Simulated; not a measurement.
# Ga(1−x)Al(x)As (zinc blende start): ordered cells across the composition range, part 2 of 2

Aim: how do volume, mixing energy and zone-centre response change with x in Ga(1−x)Al(x)As (zinc blende start)?

DFT LDA, scalar-relativistic, plane waves, PAW; PAW set soft_1.

So far, highest mode at the zone centre of this cell (no LO-TO term) (cm⁻¹): step 4 (zone-centre modes of the member: x = 0) 269; step 7 (zone-centre modes of the member: x = 1) 389. The relaxed cell has a = 3.973, c = 5.614 Å (conventional setting).

## (10) Zone-centre modes of the member: x = 0.5

The zone-centre modes follow for x = 0.5, with the response to a field. This cell is a multiple of the primitive cell of the parent lattice, whose zone-edge modes fold onto its centre.

The input, input.yaml:

```yaml
crystal:
  lattice:
    - [5.6184956224, 0.0, 0.0]
    - [0.0, 5.6184956224, 0.0]
    - [0.0, 0.0, 5.6142467811]
  atoms:
    - { symbol: Al, position: [0.0, 0.0, 0.0] }
    - { symbol: Al, position: [0.5, 0.5, 0.0] }
    - { symbol: Ga, position: [0.5, 0.0, 0.5] }
    - { symbol: Ga, position: [0.0, 0.5, 0.5] }
    - { symbol: As, position: [0.25, 0.25, 0.2502210649] }
    - { symbol: As, position: [0.75, 0.75, 0.2502210649] }
    - { symbol: As, position: [0.75, 0.25, 0.7497789351] }
    - { symbol: As, position: [0.25, 0.75, 0.7497789351] }
kpoints:
  mp_grid: { grid: [6, 6, 6] }
hamiltonian:
  xc: lda
  pseudopotentials: { kind: paw, paw: { folder: soft_1 }, xc_functional: pbe }
scf:
  occupations: { method: fixed }
output:
  eigenvalues: true
phonons:
  method: dfpt
  dielectric: true
  rigid_motions: translations
```

Command:

```console
$ dft run input.yaml --threads 4 --pin off --max-ram 16384MiB --backend cpu --events-out ev --progress --plain --runs-dir out
```

Wall time 8.3 min (4 threads of Arm Neoverse V1, shared host); peak memory 4.5 GiB; 32 min of CPU time.

Without the LO-TO term. Patterns of degenerate modes are one choice out of their space. The modes at Γ (shares of kinetic energy by element, %):

```
mode  frequency (cm⁻¹)  Al %  Ga %  As %
   1               0.0    11    28    61
   2               0.0    11    28    61
   3               0.0    11    28    61
   4              72.6     0    55    45
   5              83.6    11    34    55
   6              83.6    11    34    55
   7              84.6    16    24    60
   8              84.6    16    24    60
   9              97.6    28     0    72
  10             212.5     0     0   100
  11             216.9     0     0   100
  12             220.0     0     0   100
  13             242.5     0    64    36
  14             242.5     0    64    36
  15             247.4     0    45    55
  16             252.4     2    71    27
  17             252.6     1    47    52
  18             252.6     1    47    52
  19             338.0    72     0    28
  20             356.0    72     1    27
  21             356.0    72     1    27
  22             364.0    88     2    10
  23             364.0    88     2    10
  24             373.5    87     0    12
```

Levels of the cell without the LO-TO term. Infrared lines, with heights relative to the strongest:

```
position (cm⁻¹)  relative intensity
             73                 0.0
             84                 0.0
             85                 0.2
             98                 0.0
            212                 0.0
            217                 0.0
            220                 0.0
            242                 0.0
            247                 0.0
            252                  25
            253                  40
            338                 0.0
            356                 100
            364                 0.0
            374                  51
```

Without the field, and with the three translations set apart, the lowest mode of the cell is real, 72.6 cm⁻¹, and the highest lies at 373.5 cm⁻¹.

The log warns of the k mesh: “the force constants stand on the 6×6×6 k-mesh, whose period is 8.71 times the interband length at k = (0.0000, 0.0000, 0.0000), direct gap 1.054 eV, under 14: take them and everything formed from them as unconverged”. So the frequencies of this run count as unconverged too.

## (11) The series together

The members are set side by side, also those not shown above.

One ordering for each x; the mixing energy is counted from the straight line between the two end members. Cells along the composition range:

```
   x  space group  mixing energy (meV/atom)  volume (Å³/atom)  first cell vector (Å)  third cell vector (Å)  gap on mesh (eV)
   0        F-43m                         0             21.98                  5.603                  5.603            0.4921
0.25        P-43m                      3.66             22.07                   5.61                   5.61            0.8094
 0.5        P-4m2                       4.8             22.15                  5.619                  5.614             1.026
0.75        P-43m                      3.54             22.23                  5.623                  5.623             1.074
   1        F-43m                         0             22.29                  5.629                  5.629             1.325
```

Levels at the zone centre of the cell, translations apart; modes folded in from the zone edge are among them, so a column need not follow one mode; no LO-TO term but where the field is named. The axis is the Cartesian z axis of the cell. Zone-centre values along the composition range:

```
   x  lowest level (cm⁻¹)  highest level (cm⁻¹)  IR-weighted mean mode (cm⁻¹)  ε∞ along the axis  ε∞ across the axis, mean  ε0 along the axis  ε0 across the axis, mean  largest Born charge in size, a third of the trace (e)  top mode with the field, highest of q along x, y and z (cm⁻¹)
   0                75.29                 268.9                         268.9              14.79                     14.79              16.67                     16.67                                                  2.096                                                          285.5
0.25                73.97                 361.3                         303.2              12.72                     12.72              14.61                     14.61                                                  2.132                                                          369.5
 0.5                72.64                 373.5                         328.7              11.38                     11.42              13.37                     13.32                                                  2.176                                                            390
0.75                82.76                 377.4                         346.5              10.38                     10.38              12.36                     12.36                                                  2.222                                                          391.1
   1                94.48                 388.7                         358.3               9.45                      9.45              11.45                     11.45                                                   2.15                                                          394.5
```

## (12) What came out

```
members                              : 5
highest level (no LO-TO term), x = 0 : 268.9 cm⁻¹
highest level (no LO-TO term), x = 1 : 388.7 cm⁻¹
```

The volume departs from the straight line between the end members by at most +0.06 %, at x = 0.5. The mixing energy is largest in size at x = 0.5, +4.8 meV/atom, so these ordered cells lie above the separated end members at zero temperature. The gap on the mesh runs between 0.49 and 1.32 eV, at a semilocal level and read in the zone of the supercell. A cell of 8 atoms repeats one ordering, while a real alloy is disordered, so its lines broaden and gaps and mixing energies differ. With the field response the log warns that the k mesh is coarse for the force constants too, so the frequencies are to be taken as unconverged. These are harmonic frequencies at zero temperature: anharmonic shifts, linewidths and thermal expansion are left out. In at least one run the field response is not settled by the k meshes in reach, so its dielectric tensor, Born charges and longitudinal modes are rough. The PAW files were made for PBE; the program adapts parts of them to the functional of the run, but their partial waves stay those of PBE, an approximation that was not tested in this session.

[Logs are printed without paths, hosts, clocks, repeated set-up lines and the standing remarks that a program may print on its own settings, such as how far it seeks lower states.]

[Hosts, paths, dates, database ids (printed as entryN), source tags and the programs' standing remarks are cut or masked in the printed files.]
